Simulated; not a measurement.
# Barriers and T(E) in SiC/MoS2/Cd, part 4 of 5

Aim: where the metal's Fermi level sits in the semiconductor's gap in SiC/MoS2/Cd, and what the stack passes. The semiconductor is SiC zinc blende(111), undoped, with its far face capped by hydrogen, and the metal is Cd hcp(0001), with MoS2 3R layers between them (two layers in the relaxed core). After relaxation the nearest pair at the metal is Cd–S at 2.92 Å, along the normal. The common net has a side of 3.097 Å, which strains the semiconductor by +0.0 %, the layer between by -2.3 % and the metal by +2.2 %, against typed lattice constants near PBE's. The first steps treat the bulk crystals alone.

PBE+D3(BJ) DFT, plane waves, PAW files (the session's first sound run).

So far, transmission at the Fermi level (a spin, zone mean): step 5 (T(E) from the semiconductor into the metal, atomic planes …) 6.8e-4. Also channels of the lower lead: step 5 0.0278.

### 6. T(E) from the semiconductor into the metal, atomic planes in the barrier 6, gap between the electrodes 14.43 Å

Level of this step: PBE DFT, plane waves, PAW files; ballistic transmission by layer matching between semi-infinite leads.

System of this step: SiC/MoS2/Cd. The cell holds 33 atoms: 7 C, 7 Si, 4 S, 2 Mo, 12 Cd and 1 H. Its edges and angles: a = 3.097 Å, b = 3.097 Å, c = 73.185 Å, α = 90.0°, β = 90.0°, γ = 120.0°. Regions: left electrode, 14 atoms (7 C and 7 Si); barrier, 6 atoms (4 S and 2 Mo); right electrode, 12 atoms (12 Cd). Vacuum lies along c.

A thicker layer between them.

File input.yaml:

```yaml
crystal:
  lattice:
    - [3.097, 0.0, 0.0]
    - [-1.5485, 2.6820806755, 0.0]
    - [0.0, 0.0, 73.1849050584]
  atoms:
    - { symbol: C, position: [0.66666667, 0.33333333, 0.1106785613] }
    - { symbol: Si, position: [0.0, 0.0, 0.1191861686] }
    - { symbol: C, position: [0.0, 0.0, 0.1449391273] }
    - { symbol: Si, position: [0.33333333, 0.66666667, 0.1534467345] }
    - { symbol: C, position: [0.33333333, 0.66666667, 0.1791996932] }
    - { symbol: Si, position: [0.66666667, 0.33333333, 0.1877073005] }
    - { symbol: C, position: [0.66666667, 0.33333333, 0.2134602592] }
    - { symbol: Si, position: [0.0, 0.0, 0.2219678664] }
    - { symbol: C, position: [0.0, 0.0, 0.2477208251] }
    - { symbol: Si, position: [0.33333333, 0.66666667, 0.2562284324] }
    - { symbol: C, position: [0.33333333, 0.66666667, 0.2819813911] }
    - { symbol: Si, position: [0.66666667, 0.33333333, 0.2904889984] }
    - { symbol: C, position: [0.66666667, 0.33333333, 0.3165848094] }
    - { symbol: Si, position: [0.0, 0.0, 0.3244229054] }
    - { symbol: S, position: [0.0, 0.0, 0.3548238661] }
    - { symbol: Mo, position: [0.66666667, 0.33333333, 0.3774649911] }
    - { symbol: S, position: [0.0, 0.0, 0.3991970981] }
    - { symbol: S, position: [0.66666667, 0.33333333, 0.4382707357] }
    - { symbol: Mo, position: [0.33333333, 0.66666667, 0.459960473] }
    - { symbol: S, position: [0.66666667, 0.33333333, 0.4816669609] }
    - { symbol: Cd, position: [0.66666667, 0.33333333, 0.5215575052] }
    - { symbol: Cd, position: [0.33333333, 0.66666667, 0.5576833981] }
    - { symbol: Cd, position: [0.66666667, 0.33333333, 0.5924164673] }
    - { symbol: Cd, position: [0.33333333, 0.66666667, 0.6270759555] }
    - { symbol: Cd, position: [0.66666667, 0.33333333, 0.6617354436] }
    - { symbol: Cd, position: [0.33333333, 0.66666667, 0.6963949317] }
    - { symbol: Cd, position: [0.66666667, 0.33333333, 0.7310544199] }
    - { symbol: Cd, position: [0.33333333, 0.66666667, 0.765713908] }
    - { symbol: Cd, position: [0.66666667, 0.33333333, 0.8003733962] }
    - { symbol: Cd, position: [0.33333333, 0.66666667, 0.8350328843] }
    - { symbol: Cd, position: [0.66666667, 0.33333333, 0.8696923725] }
    - { symbol: Cd, position: [0.33333333, 0.66666667, 0.9043518606] }
    - { symbol: H, position: [0.66666667, 0.33333333, 0.0956481394] }
kpoints:
  mp_grid: { grid: [12, 12, 1] }
scf:
  occupations: { method: fermi_dirac, width: 0.1 }
  max_iter: 150
hamiltonian:
  xc: pbe
efield:
  axis: 3
  dipole_correction: true
output:
  transmission:
    kmesh: [18, 18]
    e_range: [-2.5, 2.5]
    de: 0.05
    leads: [[5, 7], [26, 28]]
  dos: { projected: true, e_range: [-6, 5], de: 0.05 }
  write_potential: true
  write_density: true
  volumetric_format: npy
```

Launch:

```bash
> dft run input.yaml --threads 4 --pin off --max-ram 16384MiB --backend cpu --events-out ev --progress --plain --runs-dir out
```

Numbers of over 12 decimals in the logs are rounded to 6 here.

Output:

```text
[...]
Crystal: 33 atoms, lattice volume = 607.903 Å³
Basis set: ecut = 420 eV, 11813 PW (Γ)
Bands: 210, of which v1, the nominal top of the filled ones, is band 175 counted from 1 (174 counted from 0)
Symmetry: 6 space group operations
[...]
k-points: 19 of 144 (time reversal used)
[...]
SCF iter   1: F=—  HF=-118803.813517 eV  |F-HF|=—  |Δ(HF+E_count)|=         —  Δρ=8.04e-3  dr2=1.50e2  ethr=1.77e-3  p=-0.040 e·Å  D=-1.18e-2 V/Å  ΔV_dip=0.86 eV  dr2_dipole=1.55e2  V_vac-E_F(+/−)=3.54/2.73 eV  ⟨swp⟩=7.1  Hψ=16548  notcnv=0  defer=105
[...]
SCF iter  16: F=-118803.251223 eV  HF=-118803.251223 eV  |F-HF|=3.48e-8  |Δ(HF+E_count)|=   6.29e-9  Δρ=9.65e-7  dr2=3.71e-8  ethr=2.87e-11  p=-0.054 e·Å  D=-1.61e-2 V/Å  ΔV_dip=1.18 eV  dr2_dipole=1.37e-10  V_vac-E_F(+/−)=3.92/2.79 eV  ⟨swp⟩=12.7  Hψ=12555  notcnv=0
[...]
SCF 1 converged in 16 iterations: F = -118803.251223 eV  dr2 = 3.71e-8
[...]
transmission: 243 of 2368 steps passed
transmission: 475 of 2368 steps passed
[...]
transmission: 2368 of 2368 steps passed
[...]
SCF converged after 16 iterations
Free energy (F): -118803.251223 eV
[...]
Internal energy: -118803.002824 eV  (E = F + TS)
E sigma→0 (E₀):  -118803.127024 eV
Entropy (-TS):   -0.248399 eV (-7.527 meV/atom)
Fermi energy:    10.534872 eV
Dipole field:    D = -0.016099 V/Å  (p = -0.054085 e·Å, saw-weighted, corrected)
Work function:   Φ+ = 3.9160 eV (in doubt: plateau slope 3.7e-1 eV/Å)   Φ− = 2.7881 eV (in doubt: plateau slope 1.0e-2 eV/Å)
[...]
--- Band table (eV; the first three rows and the last of 19) ---
  k-point 0: bands = [... 171 lower, 9.0943, 9.1280, 9.1280, 9.5277, 10.2318, 11.2523, 11.2523, 11.3547, ... 31 higher]
  k-point 1: bands = [... 171 lower, 8.7719, 9.0522, 9.1905, 9.4531, 10.3506, 11.0514, 11.2759, 11.4453, ... 31 higher]
  k-point 2: bands = [... 171 lower, 8.8284, 8.8458, 8.9586, 9.5829, 10.6595, 10.7098, 11.2208, 11.4027, ... 31 higher]
  k-point 18: bands = [... 171 lower, 10.4214, 10.6132, 10.6322, 10.6860, 10.7542, 10.9527, 11.0217, 11.0719, ... 31 higher]
--- Transmission ---
  basis      : 73 plane waves across, 64 finite elements along
  points     : 37, standing for a mesh of 18 x 18
[...]
channels       : 2.777778e-2 a spin
[...]
slowest decay  : 0.0853 /Å at (0.4444, 0.0556)
[...]
channels       : 8.364198e-1 a spin
[...]
slowest decay  : 0.0067 /Å at (0.1667, 0.1667)
  junction   : crystal 0 to crystal 1, 16.88 to 52.93 Å
    transmission   : 4.120099e-6 a spin
[...]
```

It took 1.9 min on 4 threads of Intel Xeon 6975P-C (Granite Rapids), shared host; peak memory 4.4 GiB; 7.5 min of CPU time.

This step gave:

* free energy: -118803.2512 eV
* Fermi energy: 10.53 eV
* transmission at the Fermi level (a spin, zone mean): 4.12e-6
* channels of the upper lead: 0.8364
* potential step in the lower lead: 137.2 meV
* potential step in the upper lead: 21.6 meV

One spin. The transmission, zone mean by energy, zero at the Fermi level:

```csv
energy (eV),"transmission, zone mean"
-2.400,0.0458
-2.300,0.0909
-2.200,0.0122
-2.000,6.6e-4
-1.800,2.1e-4
-1.600,4.4e-10
-1.400,0
-1.200,0
-1.000,0
-0.800,0
-0.600,0
-0.400,0
-0.200,0
0.000,4.1e-6
0.200,2.1e-5
0.400,1.3e-4
0.600,0.00203
0.800,9.8e-4
1.000,0.00465
1.200,0.0203
1.400,0.0427
1.600,0.136
1.650,0.140
1.800,0.112
1.900,0.113
2.000,0.0781
2.050,0.0927
2.200,0.0957
2.300,0.123
2.400,0.0905
```

One spin. The open channels, zone mean by energy, zero at the Fermi level:

```csv
energy (eV),lower lead,upper lead
-2.400,0.917,0.944
-2.200,0.620,0.926
-2.000,0.472,0.907
-1.800,0.324,0.963
-1.600,0.157,0.870
-1.400,0,0.873
-1.200,0,0.855
-1.000,0,0.873
-0.800,0,0.849
-0.600,0,0.830
-0.400,0,0.867
-0.200,0,0.948
0.000,0.0278,0.836
0.200,0.0648,1.04
0.400,0.120,1.06
0.600,0.139,1.16
0.800,0.213,1.29
1.000,0.269,1.41
1.200,0.306,1.43
1.400,0.343,1.43
1.600,0.472,1.47
1.800,0.528,1.43
2.000,0.602,1.54
2.200,0.639,1.52
2.400,0.769,1.61
```

Transmission over k1 and k2. At 0.0000 eV from the Fermi level.

Values in units of 1e-4, 12 rows by 16 columns, each cell a mean:
```
0.0 0.3 0.0 0.0 0.0 0.0 0.0 0.0 0.3 0.0 0.0 0.0 0.0 0.0 0.0 0.0
0.0 0.0 0.0 0.0 0.0 0.0 0.0 0.0 0.0 0.0 0.0 0.0 0.0 0.0 0.0 0.0
0.0 0.0 0.0 0.0 0.0 0.0 0.0 0.0 0.0 0.0 0.0 0.0 0.0 0.0 0.0 0.0
0.0 0.0 0.0 0.0 0.0 0.0 0.0 0.0 0.0 0.0 0.0 0.0 0.0 0.0 0.0 0.0
0.0 0.0 0.0 0.0 0.0 0.0 0.0 0.0 0.0 0.0 0.0 0.0 0.0 0.0 0.0 0.0
2.0 0.3 0.0 0.0 0.0 0.0 0.0 0.0 0.0 0.0 0.0 0.0 0.0 0.0 0.0 0.3
0.0 0.0 0.0 0.0 0.0 0.0 0.0 0.0 0.0 0.0 0.0 0.0 0.0 0.0 0.0 0.0
0.0 0.0 0.0 0.0 0.0 0.0 0.0 0.0 0.0 0.0 0.0 0.0 0.0 0.0 0.0 0.0
0.0 0.0 0.0 0.0 0.0 0.0 0.0 0.0 0.0 0.0 0.0 0.0 0.0 0.0 0.0 0.0
0.0 0.0 0.0 0.0 0.0 0.0 0.0 0.0 0.0 0.0 0.0 0.0 0.0 0.0 0.0 0.0
0.0 0.0 0.0 0.0 0.0 0.0 0.0 0.0 0.2 0.0 0.0 0.0 0.0 0.0 0.0 0.2
2.0 0.0 0.0 0.0 0.0 0.0 0.0 0.0 2.1 0.0 0.0 0.0 0.0 0.0 0.0 0.2
```
Columns: k1 (b1) from -0.5 to 0.444; rows upwards: k2 (b2) from -0.5 to 0.444.

Projected DOS an atom over height of the atomic layer and energy from the Fermi level. Layers: H C Si C Si C Si C Si C Si C Si C Si S Mo S S Mo S Cd Cd Cd Cd Cd Cd Cd Cd Cd Cd Cd Cd; projections on atoms miss part of the total, and the computed bands can run out at the top of the range; a column is the mean of 3 neighbouring layers, the last of those left over.

Values in states/eV, 22 rows by 11 columns, each cell a mean:
```
0.22 0.22 0.27 0.26 0.32 0.10 0.05 0.02 0.03 0.03 0.02
0.27 0.27 0.31 0.26 0.30 0.09 0.05 0.03 0.02 0.02 0.03
0.26 0.27 0.31 0.25 0.46 0.30 0.14 0.05 0.03 0.03 0.04
0.20 0.27 0.37 0.26 0.47 0.24 0.30 0.05 0.05 0.05 0.05
0.18 0.15 0.18 0.21 0.32 0.31 0.63 0.06 0.05 0.05 0.06
0.11 0.13 0.15 0.13 0.21 0.75 0.58 0.09 0.09 0.09 0.09
0.04 0.10 0.10 0.13 0.21 0.76 1.01 0.11 0.11 0.11 0.11
0.02 0.07 0.08 0.08 0.16 0.90 1.40 0.15 0.15 0.15 0.15
0.01 0.04 0.06 0.07 0.19 1.05 0.71 0.20 0.19 0.19 0.19
0.00 0.01 0.02 0.04 0.16 0.45 0.18 0.14 0.17 0.17 0.15
0.00 0.00 0.01 0.02 0.12 0.40 0.06 0.11 0.12 0.12 0.11
0.00 0.00 0.00 0.00 0.01 0.03 0.05 0.15 0.12 0.11 0.13
0.02 0.02 0.00 0.00 0.00 0.10 0.19 0.19 0.15 0.14 0.17
0.15 0.18 0.10 0.07 0.01 0.25 0.45 0.19 0.16 0.17 0.19
0.21 0.40 0.28 0.28 0.04 0.81 0.85 0.21 0.20 0.21 0.24
0.31 0.61 0.40 0.46 0.11 0.52 0.69 0.19 0.22 0.21 0.22
0.34 0.63 0.41 0.64 0.22 0.80 0.84 0.24 0.20 0.21 0.25
0.33 0.63 0.47 0.64 0.37 0.82 0.89 0.23 0.23 0.22 0.24
0.32 0.61 0.49 0.59 0.43 0.80 0.64 0.18 0.21 0.21 0.19
0.33 0.60 0.46 0.60 0.51 0.95 1.03 0.20 0.18 0.19 0.19
0.31 0.39 0.32 0.44 0.43 0.63 0.76 0.22 0.24 0.24 0.23
0.36 0.34 0.34 0.43 0.45 0.48 0.66 0.16 0.16 0.16 0.13
```
Columns: height of the atomic layer (Å) from 7.94 to 63.6 (not evenly spaced); rows upwards: energy from the Fermi level (eV) from -6 to 5.

The semiconductor's channels close between -1.45 and -0.10 eV. In the worse lead the potential repeats within 137 meV, which the program flags as too much for a lead, so a field runs through the lead, as a polar stacking gives, or the lead is short. At one or more of this run's solves the program warned of density in the dipole ramp over its bound, where dipole, forces and levels can be off.

### 7. The contact's transmission, atomic planes in the barrier 9, gap between the electrodes 20.46 Å

System of this step: SiC/MoS2/Cd. The cell holds 36 atoms: 7 C, 7 Si, 6 S, 3 Mo, 12 Cd and 1 H. Cell: a = 3.097 Å, b = 3.097 Å, c = 79.222 Å, α = 90.0°, β = 90.0°, γ = 120.0°. Regions: left electrode, 14 atoms (7 C and 7 Si); barrier, 9 atoms (6 S and 3 Mo); right electrode, 12 atoms (12 Cd). Vacuum lies along c.

A thicker layer between them.

File input.yaml:

```yaml
crystal:
  lattice:
    - [3.097, 0.0, 0.0]
    - [-1.5485, 2.6820806755, 0.0]
    - [0.0, 0.0, 79.2223290631]
  atoms:
    - { symbol: C, position: [0.66666667, 0.33333333, 0.1022439014] }
    - { symbol: Si, position: [0.0, 0.0, 0.1101031557] }
    - { symbol: C, position: [0.0, 0.0, 0.133893517] }
    - { symbol: Si, position: [0.33333333, 0.66666667, 0.1417527713] }
    - { symbol: C, position: [0.33333333, 0.66666667, 0.1655431327] }
    - { symbol: Si, position: [0.66666667, 0.33333333, 0.173402387] }
    - { symbol: C, position: [0.66666667, 0.33333333, 0.1971927484] }
    - { symbol: Si, position: [0.0, 0.0, 0.2050520027] }
    - { symbol: C, position: [0.0, 0.0, 0.2288423641] }
    - { symbol: Si, position: [0.33333333, 0.66666667, 0.2367016183] }
    - { symbol: C, position: [0.33333333, 0.66666667, 0.2604919797] }
    - { symbol: Si, position: [0.66666667, 0.33333333, 0.268351234] }
    - { symbol: C, position: [0.66666667, 0.33333333, 0.2924583194] }
    - { symbol: Si, position: [0.0, 0.0, 0.299699085] }
    - { symbol: S, position: [0.0, 0.0, 0.3277832306] }
    - { symbol: Mo, position: [0.66666667, 0.33333333, 0.3486989068] }
    - { symbol: S, position: [0.0, 0.0, 0.36877484] }
    - { symbol: S, position: [0.66666667, 0.33333333, 0.4048707297] }
    - { symbol: Mo, position: [0.33333333, 0.66666667, 0.4249075222] }
    - { symbol: S, position: [0.66666667, 0.33333333, 0.4449834554] }
    - { symbol: S, position: [0.33333333, 0.66666667, 0.4810793451] }
    - { symbol: Mo, position: [0.0, 0.0, 0.5011161376] }
    - { symbol: S, position: [0.33333333, 0.66666667, 0.5211684042] }
    - { symbol: Cd, position: [0.33333333, 0.66666667, 0.5580189453] }
    - { symbol: Cd, position: [0.0, 0.0, 0.5913917339] }
    - { symbol: Cd, position: [0.33333333, 0.66666667, 0.623477844] }
    - { symbol: Cd, position: [0.0, 0.0, 0.6554959805] }
    - { symbol: Cd, position: [0.33333333, 0.66666667, 0.6875141171] }
    - { symbol: Cd, position: [0.0, 0.0, 0.7195322536] }
    - { symbol: Cd, position: [0.33333333, 0.66666667, 0.7515503902] }
    - { symbol: Cd, position: [0.0, 0.0, 0.7835685267] }
    - { symbol: Cd, position: [0.33333333, 0.66666667, 0.8155866632] }
    - { symbol: Cd, position: [0.0, 0.0, 0.8476047998] }
    - { symbol: Cd, position: [0.33333333, 0.66666667, 0.8796229363] }
    - { symbol: Cd, position: [0.0, 0.0, 0.9116410729] }
    - { symbol: H, position: [0.66666667, 0.33333333, 0.0883589271] }
kpoints:
  mp_grid: { grid: [12, 12, 1] }
scf:
  occupations: { method: fermi_dirac, width: 0.1 }
  max_iter: 150
hamiltonian:
  xc: pbe
efield:
  axis: 3
  dipole_correction: true
output:
  transmission:
    kmesh: [18, 18]
    e_range: [-2.5, 2.5]
    de: 0.05
    leads: [[5, 7], [29, 31]]
  dos: { projected: true, e_range: [-6, 5], de: 0.05 }
  write_potential: true
  write_density: true
  volumetric_format: npy
```

Output:

```text
[...]
Crystal: 36 atoms, lattice volume = 658.053 Å³
Basis set: ecut = 420 eV, 12781 PW (Γ)
Bands: 225, of which v1, the nominal top of the filled ones, is band 188 counted from 1 (187 counted from 0)
Symmetry: 6 space group operations
[...]
k-points: 19 of 144 (time reversal used)
[...]
points     : 37, standing for a mesh of 18 x 18
[...]
channels       : 2.777778e-2 a spin
[...]
slowest decay  : 0.0852 /Å at (0.4444, 0.0556)
[...]
channels       : 8.364198e-1 a spin
[...]
slowest decay  : 0.0067 /Å at (0.1667, 0.1667)
  junction   : crystal 0 to crystal 1, 16.88 to 58.97 Å
    transmission   : 2.574067e-8 a spin
[...]
[key lines of the parts left out:]
SCF converged after 18 iterations
Free energy (F): -125565.906147 eV
Fermi energy:    10.684239 eV
Dipole field:    D = -0.014631 V/Å  (p = -0.053209 e·Å, saw-weighted, corrected)
Work function:   Φ+ = 3.8440 eV (in doubt: plateau slope 7.9e-1 eV/Å)   Φ− = 2.7914 eV (in doubt: plateau slope 2.4e-2 eV/Å)
```

Elapsed: 2.5 min, on 4 threads; peak memory 4.9 GiB.

The semiconductor's channels close between -1.45 and -0.10 eV. In the worse lead the potential repeats within 138 meV, which the program flags as too much for a lead, so a field runs through the lead, as a polar stacking gives, or the lead is short. At one or more of this run's solves the program warned of density in the dipole ramp over its bound, where dipole, forces and levels can be off.

### 8. Comparing the runs

Times are for 4 threads of Intel Xeon 6975P-C (Granite Rapids), shared host. Results by setting:

```csv
no.,gap between the electrodes (Å),potential step in the lower lead (meV),time,memory (GiB)
1,8.39,134.9,1.9 min,3.8
2,14.43,137.2,1.9 min,4.4
3,20.46,137.9,2.5 min,4.9
```

The runs together. Transmission, zone mean against energy, zero at the Fermi level:

```csv
energy (eV),8.39,14.43,20.46
-2.400,0.0573,0.0458,0.0399
-2.200,0.00815,0.0122,0.0384
-2.000,0.00111,6.6e-4,3.7e-4
-1.800,1.1e-4,2.1e-4,7.8e-6
-1.600,2.5e-6,4.4e-10,1.8e-7
-1.400,0,0,0
-1.200,0,0,0
-1.000,0,0,0
-0.800,0,0,0
-0.600,0,0,0
-0.400,0,0,0
-0.200,0,0,0
0.000,6.8e-4,4.1e-6,2.6e-8
0.200,0.00403,2.1e-5,1.3e-7
0.400,0.0127,1.3e-4,9.4e-7
0.600,0.0466,0.00203,3.3e-5
0.650,0.0501,0.00521,1.7e-4
0.800,0.0348,9.8e-4,5.0e-5
1.000,0.0252,0.00465,0.00103
1.200,0.0846,0.0203,0.00735
1.400,0.140,0.0427,0.0131
1.550,0.167,0.101,0.0469
1.600,0.160,0.136,0.0673
1.650,0.161,0.140,0.0562
1.800,0.122,0.112,0.0861
1.850,0.131,0.0986,0.117
2.000,0.215,0.0781,0.0602
2.150,0.278,0.0756,0.0700
2.200,0.265,0.0957,0.0952
2.250,0.219,0.0991,0.112
2.300,0.211,0.123,0.0457
2.400,0.230,0.0905,0.0483
```

(Continued in part 5 of 5.)

[Logs are printed without paths, hosts, clocks, repeated set-up lines and the standing remarks that a program may print on its own settings, such as how far it seeks lower states.]

[Hosts, paths, dates, database ids (printed as entryN), source tags and the programs' standing remarks are cut or masked in the printed files.]
